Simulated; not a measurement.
**Magnetic starts on NiTe2 monolayer**

Several magnetic starts are tried on NiTe2 monolayer.

Method: PBE with U = 4.8 eV on Ni d, ortho-atomic projectors; plane waves, U on orthogonalised atomic orbitals unless named otherwise, collinear spin, no spin–orbit coupling.

### 1. Starting point

The cell holds 3 atoms: 1 Ni and 2 Te. Its edges and angles: a = 3.861 Å, b = 3.861 Å, c = 17.648 Å, α = 90.0°, β = 90.0°, γ = 120.0°. It derives from NiTe2. one layer cut from the bulk crystal, unrelaxed, 15 A of vacuum. Vacuum lies along c.

### 2. Which atoms carry moments

One run in the crystal's own cell, under PBE with U = 4.8 eV on Ni d, ortho-atomic projectors, shows which elements keep a moment. Transition or f elements with 0.3 μB or more enter the spin model; moments induced on other atoms do not.

Contents of input.yaml:

```yaml
crystal:
  lattice:
    - [3.860999951, 0.0, 0.0]
    - [-1.930499976, 3.343724042, 0.0]
    - [0.0, 0.0, 17.6485]
  atoms:
    - { symbol: Ni, position: [0.0, 0.0, 0.5], spin: 2.0 }
    - { symbol: Te, position: [0.666666667, 0.333333333, 0.575035] }
    - { symbol: Te, position: [0.333333333, 0.666666667, 0.424965] }
magnetization:
  spin_polarized: true
kpoints:
  mp_grid: { grid: [8, 8, 1] }
hamiltonian:
  xc: pbe
  hubbard:
    sites: [{ species: Ni, l: d, u_eff: 4.8 }]
    projectors: ortho-atomic
scf:
  occupations: { method: fermi_dirac, width: 0.05 }
output:
  eigenvalues: true
```

Started as:

```sh
> dft run input.yaml --threads 4 --pin off --max-ram 8192MiB --backend cpu --events-out ev --progress --plain --runs-dir out
```

Numbers of over 12 decimals in the logs are rounded to 6 here.

Output:

```text
Engine: dft, x86_64-unknown-linux-gnu
Pseudopotentials: kind: paw
Pseudopotential: Ni, paw, valence charge 18, recommended cutoff 420 eV (normal), Ni.paw
Pseudopotential: Te, paw, valence charge 16, recommended cutoff 420 eV (normal), Te.paw
Functional definition: PBE
  parameter kappa = 0.804
  parameter beta = 0.066725
  exchange = pbe_x(kappa = kappa, mu = beta*pi^2/3)
  correlation = pbe_c(beta = beta)
Crystal: 3 atoms, lattice volume = 227.844 Å³
Basis set: ecut = 420 eV, 4475 PW (Γ)
Bands: 32, of which v1, the nominal top of the filled ones, is band 25 counted from 1 (24 counted from 0)
Symmetry: 12 space group operations
Space group: P-3m1 (ITA 164), of the structure as read, at distance tolerance 6.1e-5 Å
Magnetic group: BNS 164.85 (UNI 1315), of the structure as read, at distance tolerance 6.1e-5 Å
k-points: 10 of 64
Non-local potential: Ni, projectors of the file, l = 0: 3, l = 1: 2, l = 2: 3, l = 3: 1
Non-local potential: Te, projectors of the file, l = 0: 2, l = 1: 2, l = 2: 2, l = 3: 2
PAW form: soft (Blöchl's): semilocal exchange-correlation on the pseudo side does not see the compensation charge
PAW one-centre angular grid: Ni, 590 points (default); XC on 64 Gauss nodes
PAW one-centre angular grid: Te, 590 points (default); XC on 64 Gauss nodes
Initial density: superposition of atomic densities (neutral atoms: chi_scale 0, normalization atom)
Starting moments: Σ|m| = 2 μB on 1 of 3 sites
Initial wavefunctions: pseudopotential atomic-orbital guess
Functional: x = pbe(κ = 0.804, μ = 0.219515), c = pbe(β = 0.066725)
SCF iter   1: F=—  HF=-19799.083574 eV  |F-HF|=—  |Δ(HF+E_count)|=         —  Δρ=9.28e-2 (↑1.04e-2 ↓9.28e-2)  dr2=1.91e1  dr2_m=5.12e0  M=0.264 μB ∫|m|=0.403 μB  β_m=0.30  ethr=3.10e-3  ⟨swp⟩=9.6  Hψ=3295  notcnv=0  defer=2
preconditioner: auto → none  [metal: Δε(μ)=0.055 eV  Ē_g=10.204 eV  σ=0.050 eV  W_gap=0.27  n_scr=40 (ndim 8)  ℏωp=11.5 eV  f_vac=0.638  D(μ)=2.78/eV (n_scr^D=8)  sad-step TF]
SCF iter   2: F=—  HF=-19798.001753 eV  |F-HF|=—  |Δ(HF+E_count)|=    1.08e0  Δρ=4.17e-2 (↑4.17e-2 ↓1.54e-2)  dr2=1.87e0  dr2_m=1.21e0  M=0.176 μB ∫|m|=1.035 μB  β_m=0.30  ethr=3.10e-3  ⟨swp⟩=3.2  Hψ=1647  notcnv=0  defer=20
SCF iter   3: F=—  HF=-19797.690883 eV  |F-HF|=—  |Δ(HF+E_count)|=   3.11e-1  Δρ=2.13e-2 (↑2.03e-2 ↓2.13e-2)  dr2=2.44e-1  dr2_m=8.37e-1  M=0.181 μB ∫|m|=0.857 μB  β_m=0.30  ethr=3.10e-3  ⟨swp⟩=3.0  Hψ=1440  notcnv=0  defer=23
SCF iter   4: F=—  HF=-19797.790412 eV  |F-HF|=—  |Δ(HF+E_count)|=   9.95e-2  Δρ=1.54e-2 (↑1.53e-2 ↓1.54e-2)  dr2=3.82e-2  dr2_m=4.72e-1  M=0.145 μB ∫|m|=0.846 μB  β_m=0.30  ethr=4.89e-4  ⟨swp⟩=2.4  Hψ=986  notcnv=0  defer=23
[...]
SCF iter   9: F=—  HF=-19798.013527 eV  |F-HF|=—  |Δ(HF+E_count)|=   2.53e-1  Δρ=2.59e-3 (↑2.34e-3 ↓2.59e-3)  dr2=2.23e-4  dr2_m=1.27e-2  M=0.073 μB ∫|m|=0.636 μB  β_m=0.69  ethr=1.36e-6  ⟨swp⟩=4.7  Hψ=2151  notcnv=0  defer=21
[...]
SCF 1 converged in 21 iterations: F = -19798.029811 eV  dr2 = 6.02e-11
[...]
Symmetry: 1 space group operations
k-points: 34 of 64 (time reversal used)
[...]
an SCF from ferromagnetic starting moments (2.00, 0.00, 0.00 Bohr magnetons, atom by atom) was given up at its iteration 15, 0.10 meV above the state that the run had reached, since its moments had collapsed: that state stands; the SCF set out from the atoms and, under a Hubbard term, can stand on another filling of the shells than the run's state, so that by this SCF it is not known whether that order lies lower
WARN: the starting moments were not kept: the SCF closed with an absolute magnetisation of 2.0e-4 μB, where they sum to 2 μB in size (1 site). That is at most 0.1 of that sum. Measured as dr2_m measures the in/out step, that magnetisation stands 4.5e-8 eV from none, at or under the dr2_threshold of 1.0e-7 eV: it is no larger than a step whose dr2_m would equal this threshold. The system may hold no moment; this SCF s [...]
SCF converged after 21 iterations
Magnetization: -0.0001 μB (25.0000 up, 25.0000 down)
Absolute magnetization: 0.0002 μB (∫|ρ↑−ρ↓|, with the PAW one-centre terms)
Spin contamination: 0.0000 ħ² per cell (⟨S²⟩ above its minimum at these occupations)
Per-site moments (μB) at R_I (Å): [(-0.000122352, 1.069542), (1.4883882750227468e-5, 1.069542), (1.4883882750074923e-5, 1.069542)]
Free energy (F): -19798.029811 eV
Harris-Foulkes:  -19798.029811 eV  (|F-HF|=4.00e-11)
Internal energy: -19798.019191 eV  (E = F + TS)
E sigma→0 (E₀):  -19798.024501 eV
Entropy (-TS):   -0.010621 eV (-3.540 meV/atom)
Fermi energy:    0.531610 eV
--- Per-component energies (eV) ---
  E_band       = -1402.257219
  E_kinetic    = 645.592580
  E_local      = -37379.326179  (includes V_loc(G=0)·N_el)
  E_nonlocal   = 21.757243
  E_hartree    = 18470.109863
  E_xc         = -332.216789
  E_vxc        = -316.038704  (∫ρ·V_xc dr)
  E_hubbard    = 1.963399  (on-site DFT+U / exact-exchange correction)
  E_vhub       = -17.642907  (the Hubbard potential's part of the band-sum identity)
  E_paw        = -10960.854546  (= ΣΔE_a)
  E_vpaw       = -1296.820446  (= ΣTr[D̂ρ^β])
  E_aug_tail   = 0.000148  (compensation charges beyond the density's cutoff)
  E_ewald      = 9734.955091
  E_smearing   = -0.010621  (= −TS)
  E_closure    = 0.000000  (closes the sum)
  Σ components = -19798.029811   (vs F -19798.029811, Δ=0.00e0)
--- Band table (eV; the first three rows and the last of 20) ---
  k-point 0 ↑: bands = [... 21 lower, -1.9301, -0.0485, 0.8148, 0.8148, 1.9159, 1.9159, 4.2733, 4.5844, ... 3 higher]
  k-point 1 ↑: bands = [... 21 lower, -2.0128, -0.2759, 0.2166, 0.3614, 1.1998, 1.9572, 4.5276, 4.8507, ... 3 higher]
  k-point 2 ↑: bands = [... 21 lower, -2.3381, -1.5079, -0.4890, -0.0795, 0.7589, 1.9151, 4.5837, 5.1256, ... 3 higher]
  k-point 9 ↓: bands = [... 21 lower, -2.5687, -2.4681, -1.8098, -1.5923, 0.7692, 1.1309, 5.2046, 6.6446, ... 3 higher]
Occupation matrices written to <dir>
```

The job ended after 34 s (4 threads of AMD EPYC 7R32 (Zen 2), shared host; peak memory 0.83 GiB).

In the SCF lines HF is the Harris–Foulkes energy and dr2 the Hartree energy of the density residual, in eV; the loop may stop once dr2 is under the threshold and the program's other checks hold. Hψ counts applications of the Hamiltonian.

No atom keeps a moment above 0.05 μB.

The run ends non-magnetic; no element reaches 0.3 μB.

### 3. Parallel start

The parallel start is run again with a narrower occupation width, which is kinder to small moments.

Edit input.yaml of step 2 so:

```diff
@@ -19,3 +19,3 @@
 scf:
-  occupations: { method: fermi_dirac, width: 0.05 }
+  occupations: { method: fermi_dirac, width: 0.04 }
 output:
```

Output:

```text
[...]
Crystal: 3 atoms, lattice volume = 227.844 Å³
Basis set: ecut = 420 eV, 4475 PW (Γ)
Bands: 32, of which v1, the nominal top of the filled ones, is band 25 counted from 1 (24 counted from 0)
[... 1 set-up line left out ...]
[...]
k-points: 10 of 64
[...]
Starting moments: Σ|m| = 2 μB on 1 of 3 sites
[...]
SCF iter   1: F=—  HF=-19799.079466 eV  |F-HF|=—  |Δ(HF+E_count)|=         —  Δρ=9.29e-2 (↑1.04e-2 ↓9.29e-2)  dr2=1.92e1  dr2_m=5.13e0  M=0.258 μB ∫|m|=0.402 μB  β_m=0.30  ethr=3.10e-3  ⟨swp⟩=9.8  Hψ=3312  notcnv=0
[...]
SCF iter  23: F=-19798.027928 eV  HF=-19798.027928 eV  |F-HF|=1.46e-11  |Δ(HF+E_count)|=   3.42e-9  Δρ=1.95e-7 (↑1.22e-7 ↓1.95e-7)  dr2=1.23e-10  dr2_m=3.49e-11  M=-0.000 μB ∫|m|=0.001 μB  ethr=8.22e-12  ⟨swp⟩=1.1  Hψ=1831  notcnv=0
SCF 1 converged in 23 iterations: F = -19798.027928 eV  dr2 = 1.23e-10
[...]
Starting moments: Σ|m| = 2 μB on 1 of 3 sites; this step starts from the density that it was given
[...]
spin=Collinear: Resta preconditioning applied to the charge; magnetization (m = ρ↑ − ρ↓) channel mixes plain (no charge-response kernel on spin).
[...]
an SCF along what the orbitals of the run's state read of its open shells (or to have them read: on a GPU, or by another smearing), with the run's symmetry operations kept, reached no lower state that the run goes on to. This is no proof of a minimum
[... 1 set-up line left out ...]
k-points: 34 of 64 (time reversal used)
[...]
SCF converged after 23 iterations
Magnetization: -0.0003 μB (24.9998 up, 25.0002 down)
Absolute magnetization: 0.0008 μB (∫|ρ↑−ρ↓|, with the PAW one-centre terms)
[...]
Per-site moments (μB) at R_I (Å): [(-0.00052436, 1.069542), (5.366176397759375e-5, 1.069542), (5.366176397763799e-5, 1.069542)]
Free energy (F): -19798.027928 eV
[...]
Internal energy: -19798.021290 eV  (E = F + TS)
E sigma→0 (E₀):  -19798.024609 eV
Entropy (-TS):   -0.006637 eV (-2.212 meV/atom)
Fermi energy:    0.530947 eV
[...]
--- Band table (eV; the first three rows and the last of 20) ---
  k-point 0 ↑: bands = [... 21 lower, -1.9319, -0.0479, 0.8153, 0.8153, 1.9157, 1.9157, 4.2731, 4.5844, ... 3 higher]
  k-point 1 ↑: bands = [... 21 lower, -2.0145, -0.2759, 0.2171, 0.3616, 1.1997, 1.9572, 4.5275, 4.8506, ... 3 higher]
  k-point 2 ↑: bands = [... 21 lower, -2.3395, -1.5089, -0.4890, -0.0794, 0.7589, 1.9151, 4.5838, 5.1254, ... 3 higher]
  k-point 9 ↓: bands = [... 21 lower, -2.5707, -2.4689, -1.8113, -1.5925, 0.7687, 1.1305, 5.2046, 6.6448, ... 3 higher]
Occupation matrices written to <dir>
```

It took 64 s on 4 threads; peak memory 0.85 GiB; 3.8 min of CPU time.

No atom keeps a moment above 0.05 μB.

The run ends non-magnetic.

### 4. Compensated q=(0,1/2,0) +− start

Some crystals lose a parallel moment but keep an opposed one, so this pattern is tried.

input.yaml, the sections that differ from step 3:

```yaml
crystal:
  lattice:
    - [3.860999951, 0.0, 0.0]
    - [-3.860999952, 6.687448084, 0.0]
    - [0.0, 0.0, 17.6485]
  atoms:
    - { symbol: Ni, position: [0.0, 0.0, 0.5], spin: 2.0 }
    - { symbol: Ni, position: [0.0, 0.5, 0.5], spin: -2.0 }
    - { symbol: Te, position: [0.666666667, 0.1666666665, 0.575035] }
    - { symbol: Te, position: [0.666666667, 0.6666666665, 0.575035] }
    - { symbol: Te, position: [0.333333333, 0.3333333335, 0.424965] }
    - { symbol: Te, position: [0.333333333, 0.8333333335, 0.424965] }
kpoints:
  mp_grid: { grid: [8, 4, 1] }
output:
  eigenvalues: true
  write_density: true
  write_potential: true
  elf: true
  volumetric_format: npy
# magnetization, hamiltonian, scf: as in step 3
```

Output:

```text
[...]
Crystal: 6 atoms, lattice volume = 455.688 Å³
Basis set: ecut = 420 eV, 8897 PW (Γ)
Bands: 63, of which v1, the nominal top of the filled ones, is band 50 counted from 1 (49 counted from 0)
Symmetry: 4 space group operations
[...]
k-points: 13 of 32
[...]
Starting moments: Σ|m| = 4 μB on 2 of 6 sites
[...]
k-point 0 ↑: bands = [... 46 lower, -1.2544, -0.0479, 0.8153, 0.8153, 1.2615, 1.8013, 1.9154, 1.9154, ... 9 higher]
  k-point 1 ↑: bands = [... 46 lower, -0.9319, -0.2759, 0.2171, 0.3616, 1.1566, 1.1994, 1.8352, 1.9570, ... 9 higher]
  k-point 2 ↑: bands = [... 46 lower, -0.4890, -0.4890, -0.0796, -0.0796, 0.7587, 0.7588, 1.9148, 1.9148, ... 9 higher]
  k-point 12 ↓: bands = [... 46 lower, -1.9311, -1.9311, -0.9514, -0.9514, 0.5533, 0.5533, 1.4179, 1.4179, ... 9 higher]
Occupation matrices written to <dir>
[key lines of the parts left out:]
SCF converged after 23 iterations
Magnetization: 0.0000 μB (50.0000 up, 50.0000 down)
Free energy (F): -39596.055855 eV
Fermi energy:    0.530939 eV
```

Elapsed: 3.2 min, on 4 threads; peak memory 2.2 GiB; 11 min of CPU time.

No atom keeps a moment above 0.05 μB.

The run ends non-magnetic.

### 5. What came out

```
start “parallel +”                 : non-magnetic
start “compensated q=(0,1/2,0) +−” : non-magnetic
```

NiTe2 monolayer keeps no moment at this level from any start that finished.

[Logs and program files are shortened in this print: banners, set-up blocks, solver, clock and traceback lines can be left out without a mark of their own.]

[Logs are printed without paths, hosts, clocks, repeated set-up lines and the standing remarks that a program may print on its own settings, such as how far it seeks lower states.]

[Hosts, paths, dates, database ids (printed as entryN), source tags and the programs' standing remarks are cut or masked in the printed files.]

[Where a cell is said to come from a database of computed structures, the database is the Materials Project.]
